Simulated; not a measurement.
# Stack of 2H-MoOSe under Ti2CO2 MXene, unshifted in a perpendicular field

Aim: how the stack of 2H-MoOSe under Ti2CO2 MXene, unshifted screens a field along its normal, and what the field does to its bands. A positive field points along +c.

Calculated with an electronic-structure code; plane-wave DFT, PBE-D3(BJ), built-in PAW, in the first sound run; inputs show where later runs differ.

## (1) The starting structure

The cell holds 8 atoms: 1 Se, 1 Mo, 3 O, 2 Ti and 1 C. Cell: a = 3.087 Å, b = 3.087 Å, c = 28.509 Å, α = 90.0°, β = 90.0°, γ = 120.0°. Regions: layer 1: 2H-MoOSe, 3 atoms (1 Se, 1 Mo and 1 O); layer 2: Ti2CO2 MXene, 5 atoms (2 O, 2 Ti and 1 C). Vacuum lies along c.

## (2) Relaxing the slab

The starting cell is a guess, so the in-plane lattice and the atoms are relaxed first, with the slab cut off from its images along the normal. The program lengthens the vector along the normal by itself, so c and the volume that it reports differ from the typed ones.

File input.yaml:

```yaml
crystal:
  lattice:
    - [3.087046, 0.0, 0.0]
    - [-1.543523, 2.6734602587, 0.0]
    - [0.0, 0.0, 28.5091372344]
  atoms:
    - { symbol: Se, position: [0.3333333333, 0.6666666667, 0.3156882625] }
    - { symbol: Mo, position: [0.0, 0.0, 0.3826256628] }
    - { symbol: O, position: [0.3333333333, 0.6666666667, 0.4197277845] }
    - { symbol: O, position: [0.3333333333, 0.6666666667, 0.521449558] }
    - { symbol: Ti, position: [0.6666666667, 0.3333333333, 0.5599725759] }
    - { symbol: C, position: [0.0, 0.0, 0.6028806477] }
    - { symbol: Ti, position: [0.3333333333, 0.6666666667, 0.6457887195] }
    - { symbol: O, position: [0.6666666667, 0.3333333333, 0.6843117375] }
  periodic: [true, true, false]
kpoints:
  mp_grid: { grid: [12, 12, 1] }
hamiltonian:
  xc: pbe
  dispersion: d3bj
scf:
  occupations: { method: fermi_dirac, width: 0.05 }
  convergence: { dr2_threshold: 1.0e-09 }
relax:
  f_tol: 0.004
  max_steps: 90
  cell: {}
output:
  write_potential: true
  write_density: true
  volumetric_format: npy
```

The run is started by

```
$ dft run input.yaml --threads 4 --pin off --max-ram 6144MiB --backend cpu --events-out ev --progress --plain --runs-dir out
```

Numbers of over 12 decimals in the logs are rounded to 6 here.

Output:

```text
Warning: crystal.periodic: the lattice vector that does not repeat stood 0.000° off the slab's normal, 28.509 Å along it as the deck builds it. The run solves the slab on a vector along the normal, 44.818 Å long, with every atom where it was (on the deck's vector they left 18.00 Å outside them, and the widest stretch free of ions among them is 2.90 Å). A fractional position that the run reports is one of the run's ce [...]
Warning: relax.cell: scf.convergence.dr2_threshold = 1e-9 eV is looser than the 1.90193295976e-10 eV advised for a relaxation that steers and ends on the stress (1e-10 eV for each atom of the cell: 8, times the square of relax.cell.stress_2d_tol = 0.05 N/m over 20.5 Å (the atoms' height at the walk's start and 5 Å past either face), 2.438e-2 GPa, over a crystal's default 0.05). What an SCF threshold leaves in a stress goes as its square root, and in the free energy as the threshold itself, and one threshold admits the most on a small cell: [figures from the program's tests cut] Set scf.convergence.dr2_threshold to 1.90193295976e-10 eV or tighter. [rest of the remark cut]
crystal.periodic: the lattice vector that does not repeat stood 0.000° off the slab's normal, 28.509 Å along it as the deck builds it. The run solves the slab on a vector along the normal, 44.818 Å long, with every atom where it was (on the deck's vector they left 18.00 Å outside them, and the widest stretch free of ions among them is 2.90 Å). A fractional position that the run reports is one of the run's cell, which [...]
Engine: dft, aarch64-unknown-linux-gnu
Pseudopotentials: kind: paw
Pseudopotential: Se, paw, valence charge 16, recommended cutoff 420 eV (normal), Se.paw
Pseudopotential: Mo, paw, valence charge 14, recommended cutoff 420 eV (normal), Mo.paw
Pseudopotential: O, paw, valence charge 6, recommended cutoff 420 eV (normal), O.paw
Pseudopotential: Ti, paw, valence charge 12, recommended cutoff 420 eV (normal), Ti.paw
Pseudopotential: C, paw, valence charge 4, recommended cutoff 420 eV (normal), C.paw
Functional definition: PBE
  parameter kappa = 0.804
  parameter beta = 0.066725
  exchange = pbe_x(kappa = kappa, mu = beta*pi^2/3)
  correlation = pbe_c(beta = beta)
Crystal: 8 atoms, lattice volume = 369.889 Å³
Basis set: ecut = 420 eV, 7205 PW (Γ), exchange–correlation on 48×48×600 points (8 copies of the dense FFT grid, shifted against one another)
Bands: 46, of which v1, the nominal top of the filled ones, is band 38 counted from 1 (37 counted from 0)
Symmetry: 6 space group operations
Space group: P3m1 (ITA 156), of the structure as read, at distance tolerance 7.2e-5 Å
k-points: 19 of 144 (time reversal used)
Non-local potential: Se, projectors of the file, l = 0: 2, l = 1: 2, l = 2: 3, l = 3: 1
Non-local potential: Mo, projectors of the file, l = 0: 3, l = 1: 2, l = 2: 2, l = 3: 1
Non-local potential: O, projectors of the file, l = 0: 2, l = 1: 2, l = 2: 1
Non-local potential: Ti, projectors of the file, l = 0: 3, l = 1: 2, l = 2: 3, l = 3: 1
Non-local potential: C, projectors of the file, l = 0: 2, l = 1: 2, l = 2: 1
PAW form: soft (Blöchl's): semilocal exchange-correlation on the pseudo side does not see the compensation charge
PAW one-centre angular grid: Se, 590 points (default); XC on 64 Gauss nodes
PAW one-centre angular grid: Mo, 590 points (default); XC on 64 Gauss nodes
PAW one-centre angular grid: O, 110 points (default); XC on 64 Gauss nodes
PAW one-centre angular grid: Ti, 590 points (default); XC on 64 Gauss nodes
PAW one-centre angular grid: C, 110 points (default); XC on 64 Gauss nodes
Initial density: superposition of atomic densities (neutral atoms: chi_scale 0, normalization atom), corrected by the library's trained network
Initial wavefunctions: pseudopotential atomic-orbital guess
Functional: x = pbe(κ = 0.804, μ = 0.219515), c = pbe(β = 0.066725)
SCF iter   1: F=—  HF=-17385.028211 eV  |F-HF|=—  |Δ(HF+E_count)|=         —  Δρ=5.07e-3  dr2=3.62e-1  ethr=1.77e-3  ⟨swp⟩=10.9  Hψ=5149  notcnv=0  defer=1
preconditioner: auto → LDOS  [metal: Δε(μ)=0.100 eV  Ē_g=8.204 eV  σ=0.050 eV  W_gap=0.43  n_scr=28 (ndim 8)  ℏωp=12.5 eV  f_vac=0.701  D(μ)=0.37/eV (n_scr^D=6)  β→1.0]
SCF iter   2: F=—  HF=-17385.282936 eV  |F-HF|=—  |Δ(HF+E_count)|=   2.55e-1  Δρ=2.04e-2  dr2=2.90e0  ethr=4.77e-4  ⟨swp⟩=4.0  Hψ=2353  notcnv=0  defer=20  recentre
SCF iter   3: F=—  HF=-17385.005316 eV  |F-HF|=—  |Δ(HF+E_count)|=   2.78e-1  Δρ=3.19e-3  dr2=1.71e-1  ethr=4.77e-4  ⟨swp⟩=3.6  Hψ=2001  notcnv=0  defer=24
SCF iter   4: F=—  HF=-17384.994623 eV  |F-HF|=—  |Δ(HF+E_count)|=   1.07e-2  Δρ=1.71e-3  dr2=7.64e-2  ethr=2.24e-4  ⟨swp⟩=4.1  Hψ=1563  notcnv=0  defer=29
SCF iter   5: F=—  HF=-17384.990573 eV  |F-HF|=—  |Δ(HF+E_count)|=   4.05e-3  Δρ=9.96e-4  dr2=7.24e-3  ethr=1.01e-4  ⟨swp⟩=2.7  Hψ=1362  notcnv=0  defer=22
SCF iter   6: F=—  HF=-17384.991194 eV  |F-HF|=—  |Δ(HF+E_count)|=   6.21e-4  Δρ=7.37e-4  dr2=1.80e-2  ethr=9.53e-6  ⟨swp⟩=3.0  Hψ=1582  notcnv=0  defer=25
SCF iter   7: F=—  HF=-17384.990057 eV  |F-HF|=—  |Δ(HF+E_count)|=   1.14e-3  Δρ=2.09e-4  dr2=6.08e-4  ethr=9.53e-6  ⟨swp⟩=2.6  Hψ=1214  notcnv=0  defer=25
SCF iter   8: F=—  HF=-17384.990207 eV  |F-HF|=—  |Δ(HF+E_count)|=   1.51e-4  Δρ=1.86e-4  dr2=7.72e-4  ethr=7.99e-7  ⟨swp⟩=3.1  Hψ=1658  notcnv=0  defer=25
SCF iter   9: F=—  HF=-17384.990157 eV  |F-HF|=—  |Δ(HF+E_count)|=   5.05e-5  Δρ=4.91e-5  dr2=6.83e-6  ethr=7.99e-7  ⟨swp⟩=1.9  Hψ=1049  notcnv=0  defer=25
SCF iter  10: F=—  HF=-17384.990177 eV  |F-HF|=—  |Δ(HF+E_count)|=   2.05e-5  Δρ=2.66e-5  dr2=1.87e-5  ethr=8.98e-9  ⟨swp⟩=3.9  Hψ=2210  notcnv=0  defer=25
SCF iter  11: F=—  HF=-17384.990178 eV  |F-HF|=—  |Δ(HF+E_count)|=   1.19e-6  Δρ=9.29e-6  dr2=5.36e-7  ethr=8.98e-9  ⟨swp⟩=2.8  Hψ=1347  notcnv=0  defer=25
SCF iter  12: F=—  HF=-17384.990179 eV  |F-HF|=—  |Δ(HF+E_count)|=   3.22e-7  Δρ=4.86e-6  dr2=1.32e-7  ethr=7.05e-10  ⟨swp⟩=3.5  Hψ=1918  notcnv=0  defer=25
SCF iter  13: F=—  HF=-17384.990179 eV  |F-HF|=—  |Δ(HF+E_count)|=   2.71e-7  Δρ=2.19e-6  dr2=1.84e-8  ethr=1.74e-10  ⟨swp⟩=3.2  Hψ=1770  notcnv=0  defer=25
SCF iter  14: F=—  HF=-17384.990179 eV  |F-HF|=—  |Δ(HF+E_count)|=   8.60e-9  Δρ=6.92e-7  dr2=1.44e-9  ethr=2.42e-11  ⟨swp⟩=3.6  Hψ=1762  notcnv=0  defer=25
SCF iter  15: F=-17384.990179 eV  HF=-17384.990179 eV  |F-HF|=7.16e-9  |Δ(HF+E_count)|=  5.02e-10  Δρ=1.80e-7  dr2=1.01e-10  ethr=1.32e-12  ⟨swp⟩=12.0  Hψ=6751  notcnv=0
SCF 1 converged in 15 iterations: F = -17384.990179 eV  dr2 = 1.01e-10
[...]
relax step   5: F+E_penalty+E_count = -17385.94498274 eV  Δ(F+E_penalty+E_count) = -2.778e-4 eV  max|allowed force component| = 1.922e-2 eV/Å  Δτ_max = 0.0042 Å  P = +0.001 N/m  Ω = 354.753 Å³  energy of the carried Pulay correction = +1.116e-2 eV  fix = [c, alpha, beta]  reactions: c +0.000 N/m  (11 SCF iters, accepted)
[...]
relax step   6: F+E_penalty+E_count = -17385.94494729 eV  Δ(F+E_penalty+E_count) = +3.545e-5 eV  max|allowed force component| = 4.799e-3 eV/Å  Δτ_max = 0.0009 Å  P = -0.025 N/m  Ω = 354.813 Å³  energy of the carried Pulay correction = +1.111e-2 eV  fix = [c, alpha, beta]  reactions: c -0.000 N/m  (9 SCF iters, accepted)
[...]
relax step   7: F+E_penalty+E_count = -17385.94498470 eV  Δ(F+E_penalty+E_count) = -3.741e-5 eV  max|allowed force component| = 1.912e-3 eV/Å  Δτ_max = 0.0005 Å  P = +0.005 N/m  Ω = 354.766 Å³  energy of the carried Pulay correction = +1.115e-2 eV  fix = [c, alpha, beta]  reactions: c +0.000 N/m  (11 SCF iters, accepted)
[...]
relax step   8: F+E_penalty+E_count = -17385.93664217 eV  Δ(F+E_penalty+E_count) = +8.343e-3 eV  max|allowed force component| = 1.688e-3 eV/Å  Δτ_max = 0.0000 Å  P = -0.229 N/m  Ω = 354.766 Å³  fix = [c, alpha, beta]  reactions: c -0.000 N/m  stress off target by 2.29e-1 N/m on what of the cell is left free  SCF on the basis re-selected at this cell (its energy is not comparable with the rows above)  (7 SCF iters)
[...]
relax step   9: F+E_penalty+E_count = -17385.93690649 eV  Δ(F+E_penalty+E_count) = -2.643e-4 eV  max|allowed force component| = 1.192e-3 eV/Å  Δτ_max = 0.0017 Å  P = +0.022 N/m  Ω = 354.462 Å³  energy of the carried Pulay correction = +2.208e-4 eV  fix = [c, alpha, beta]  reactions: c +0.000 N/m  (11 SCF iters, accepted)
iter 1 solved again at ethr=1.89e-7 eV; its pass at ethr=3.10e-3 eV (dr2=1.43e-4 eV) is discarded
SCF iter   1: F=—  HF=-17385.936686 eV  |F-HF|=—  |Δ(HF+E_count)|=         —  Δρ=4.85e-6  dr2=6.53e-8  ethr=1.89e-7  ⟨swp⟩=6.7  Hψ=9419  notcnv=0
eigensolver tolerance schedule: the retry pair's looser diagonalisation over-reported the residual by 2191.44 of it (diagonalisation noise at 0.15 of the residual, at the tolerance the schedule requests for it); recorded, not acted on — ethr = c·dr2/N_el stays at c = 1.0e-1
preconditioner: auto → LDOS  [insulator: Δε(μ)=0.324 eV  Ē_g=8.758 eV  σ=0.050 eV  W_gap=0.91  n_scr=30 (ndim 8)  ℏωp=12.8 eV  f_vac=0.706  D(μ)=0.08/eV (n_scr^D=2)  ε∞_Penn≈3.1  β→1.0]
SCF iter   2: F=—  HF=-17385.936668 eV  |F-HF|=—  |Δ(HF+E_count)|=   1.85e-5  Δρ=4.37e-6  dr2=6.03e-8  ethr=8.60e-11  ⟨swp⟩=5.9  Hψ=3396  notcnv=0
SCF iter   3: F=—  HF=-17385.936668 eV  |F-HF|=—  |Δ(HF+E_count)|=   1.94e-8  Δρ=1.83e-6  dr2=1.29e-8  ethr=7.93e-11  ⟨swp⟩=2.9  Hψ=1503  notcnv=0
SCF iter   4: F=—  HF=-17385.936668 eV  |F-HF|=—  |Δ(HF+E_count)|=   6.97e-9  Δρ=1.36e-6  dr2=5.33e-9  ethr=1.69e-11  ⟨swp⟩=2.8  Hψ=1402  notcnv=0
SCF iter   5: F=—  HF=-17385.936668 eV  |F-HF|=—  |Δ(HF+E_count)|=   3.47e-9  Δρ=6.11e-7  dr2=1.58e-9  ethr=7.02e-12  ⟨swp⟩=3.1  Hψ=1627  notcnv=0
SCF iter   6: F=-17385.936668 eV  HF=-17385.936668 eV  |F-HF|=3.46e-10  |Δ(HF+E_count)|=  9.82e-11  Δρ=2.07e-7  dr2=9.02e-10  ethr=1.32e-12  ⟨swp⟩=16.7  Hψ=7322  notcnv=0
SCF 10 converged in 6 iterations: F = -17385.936668 eV  dr2 = 9.02e-10
relax step  10: F+E_penalty+E_count = -17385.93666787 eV  Δ(F+E_penalty+E_count) = +2.386e-4 eV  max|allowed force component| = 1.174e-3 eV/Å  Δτ_max = 0.0000 Å  P = +0.019 N/m  Ω = 354.462 Å³  fix = [c, alpha, beta]  reactions: c +0.000 N/m  stress off target by 1.91e-2 N/m on what of the cell is left free  SCF on the basis re-selected at this cell (its energy is not comparable with the rows above)  (6 SCF iters)
basis re-selected at this cell: Δ(F+E_penalty+E_count) = +2.386e-4 eV, ΔP = -0.003 N/m vs the last step (what re-selecting the basis moved, of the pressure what is left beyond the Pulay correction that the steps carried, after the strain that the cell walked since its last selection, with what the two solves' SCF thresholds leave and, on support functions, any second-order correction that the steps lacked; it is no m [...]
WARN: The output density's exchange-correlation potential varies sharply where the density is thin. Do not read a vacuum level from v_tot or v_xc, or from such a field of the output density. On a cell that repeats whose density bears no net charge and no dipole along the vacuum's axis use v_es (v_loc + v_h of the components); under efield.dipole_correction with no amplitude use v_es + v_field, which holds any externa [...]
SCF converged after 6 iterations
Free energy (F): -17385.936668 eV
Harris-Foulkes:  -17385.936668 eV  (|F-HF|=3.46e-10)
Internal energy: -17385.935655 eV  (E = F + TS)
E sigma→0 (E₀):  -17385.936162 eV
Entropy (-TS):   -0.001012 eV (-0.127 meV/atom)
Fermi energy:    -4.522298 eV
--- Per-component energies (eV) ---
  E_band       = -2123.215556
  E_kinetic    = 1721.109877
  E_local      = -465826.077818  (includes V_loc(G=0)·N_el)
  E_nonlocal   = -275.186630
  E_hartree    = 231773.820526
  E_xc         = -756.015290
  E_vxc        = -918.414987  (∫ρ·V_xc dr)
  E_paw        = -7775.724202  (= ΣΔE_a)
  E_vpaw       = -372.293362  (= ΣTr[D̂ρ^β])
  E_aug_tail   = 0.007071  (compensation charges beyond the density's cutoff)
  E_ewald      = 223754.291612
  E_disp       = -2.160801  (pairwise vdW)
  E_smearing   = -0.001012  (= −TS)
  E_closure    = -0.000000  (closes the sum)
  Σ components = -17385.936668   (vs F -17385.936668, Δ=0.00e0)
--- Forces (eV/Å), atoms counted from 1 ---
  atom   1  Se    -0.00000000    -0.00000000     0.00012558
  atom   2  Mo    -0.00000000    -0.00000000    -0.00036919
  atom   3  O      0.00000000    -0.00000000     0.00081080
  atom   4  O     -0.00000000     0.00000000    -0.00117335
  atom   5  Ti     0.00000000     0.00000000     0.00065049
  atom   6  C      0.00000000     0.00000000    -0.00026100
  atom   7  Ti     0.00000000    -0.00000000    -0.00025429
  atom   8  O      0.00000000    -0.00000000     0.00047228
  max |Σ_I F_I| component: 1.33e-6 eV/Å
--- 2D stress c σ (N/m, compression-positive) ---
        0.019064       0.000000       0.000000
       -0.000000       0.019064       0.000000
        0.000000       0.000000       0.000000
  P = ½ c Tr σ = 0.0191 N/m
--- Band table (eV; the first three rows and the last of 19) ---
  k-point 0: bands = [... 34 lower, -5.8060, -5.2183, -4.6487, -4.6487, -3.9899, -3.9899, -3.1648, -3.1648, ... 4 higher]
  k-point 1: bands = [... 34 lower, -5.7058, -5.4046, -5.3125, -5.1179, -3.7908, -3.5317, -3.2581, -3.2083, ... 4 higher]
  k-point 2: bands = [... 34 lower, -6.5553, -5.8403, -5.6867, -5.5764, -3.9367, -3.6647, -3.2814, -3.1307, ... 4 higher]
  k-point 18: bands = [... 34 lower, -7.7748, -7.4661, -7.4266, -6.4104, -4.3245, -3.4688, -3.0693, -3.0429, ... 4 higher]
  the weakly bound empty levels are not read free of the cell's end (no_gap_told)
--- Relaxed structure (8 steps of the walk, 8 accepted, 2 SCFs on fresh bases) ---
  F+E_penalty+E_count = -17385.93666787 eV   max|allowed force component| = 1.174e-3 eV/Å   (the final SCF, on the basis selected at the relaxed cell)
  cell:  # Å, volume = 354.4617 Å³
    - [3.021981, 0, 0]
    - [-1.510991, 2.617112, 0]
    - [0, 0, 44.818274]
  atoms:
    - { symbol: Se, position: [0.333333, 0.666667, 0.203843] }
    - { symbol: Mo, position: [-1.4844588766346345e-17, 4.9728739643591393e-17, 0.243567] }
    - { symbol: O, position: [0.333333, 0.666667, 0.268594] }
    - { symbol: O, position: [0.333333, 0.666667, 0.333346] }
    - { symbol: Ti, position: [0.666667, 0.333333, 0.353509] }
    - { symbol: C, position: [-1.608556218682345e-17, 4.972873964359141e-17, 0.382517] }
    - { symbol: Ti, position: [0.333333, 0.666667, 0.411515] }
    - { symbol: O, position: [0.666667, 0.333333, 0.431778] }
```

Run time: 2.3 min. Hardware: 4 threads of Arm Neoverse V1, shared host; peak memory 0.92 GiB; 9.1 min of CPU time.

Relaxation path:

| step | energy less that of the first step (eV) | largest force component (eV/Å) | volume (Å³) |
| --- | --- | --- | --- |
| 1 | 0.0000 | 3.5636 | 369.89 |
| 2 | -0.6943 | 2.8775 | 352.84 |
| 3 | -0.9469 | 0.4138 | 354.83 |
| 4 | -0.9545 | 0.0857 | 354.81 |
| 5 | -0.9548 | 0.0192 | 354.75 |
| 6 | -0.9548 | 0.0048 | 354.81 |
| 7 | -0.9548 | 0.0019 | 354.77 |
| 8* | -0.9465 | 0.0017 | 354.77 |
| 9 | -0.9467 | 0.0012 | 354.46 |
| 10* | -0.9465 | 0.0012 | 354.46 |

Relaxation steps marked * repeat the geometry before them on a plane-wave basis chosen anew for their cell, so energy and pressure can jump there.

The run keeps the 6 symmetry operations that it works with, so distortions that break them were not tested.

| cell as run | before | after | change |
| --- | --- | --- | --- |
| a (Å) | 3.087 | 3.022 | -2.1 % |
| b (Å) | 3.087 | 3.022 | -2.1 % |

The atoms that moved most (Å, along periodic axes as changes of fractional coordinates times the final cell, across vacuum about the mean position):

| atom | dx | dy | dz | length |
| --- | --- | --- | --- | --- |
| O8 | 0.000 | 0.000 | -0.158 | 0.158 |
| Se1 | 0.000 | 0.000 | 0.136 | 0.136 |
| Ti5 | 0.000 | 0.000 | -0.121 | 0.121 |
| O4 | 0.000 | 0.000 | 0.074 | 0.074 |
| O3 | 0.000 | 0.000 | 0.072 | 0.072 |
| C6 | 0.000 | 0.000 | -0.044 | 0.044 |
| Ti7 | 0.000 | 0.000 | 0.033 | 0.033 |
| Mo2 | 0.000 | 0.000 | 0.008 | 0.008 |

The relaxed structure:

```cif
data_structure
_symmetry_space_group_name_H-M 'P 1'
_symmetry_Int_Tables_number 1
_cell_length_a 3.0220
_cell_length_b 3.0220
_cell_length_c 44.8183
_cell_angle_alpha 90.000
_cell_angle_beta 90.000
_cell_angle_gamma 120.000
_cell_volume 354.46
loop_
_atom_site_label
_atom_site_type_symbol
_atom_site_fract_x
_atom_site_fract_y
_atom_site_fract_z
_atom_site_occupancy
Se1 Se 0.33333 0.66667 0.20384 1
Mo2 Mo 0.00000 0.00000 0.24357 1
O3 O 0.33333 0.66667 0.26859 1
O4 O 0.33333 0.66667 0.33335 1
Ti5 Ti 0.66667 0.33333 0.35351 1
C6 C 0.00000 0.00000 0.38252 1
Ti7 Ti 0.33333 0.66667 0.41152 1
O8 O 0.66667 0.33333 0.43178 1
```

This step gave:

```
energy at zero smearing : -17385.9362 eV
```

The lattice constant a goes from 3.087 to 3.022 Å.

[end of part 1 of 4]

[Logs are printed without paths, hosts, clocks, repeated set-up lines and the standing remarks that a program may print on its own settings, such as how far it seeks lower states.]

[Hosts, paths, dates, database ids (printed as entryN), source tags and the programs' standing remarks are cut or masked in the printed files.]

[Maps of the electrostatic potential energy from the program leave out the sawtooth potential of an applied field or a dipole correction, so their vacuum need not be flat; planar profiles and work functions include it.]
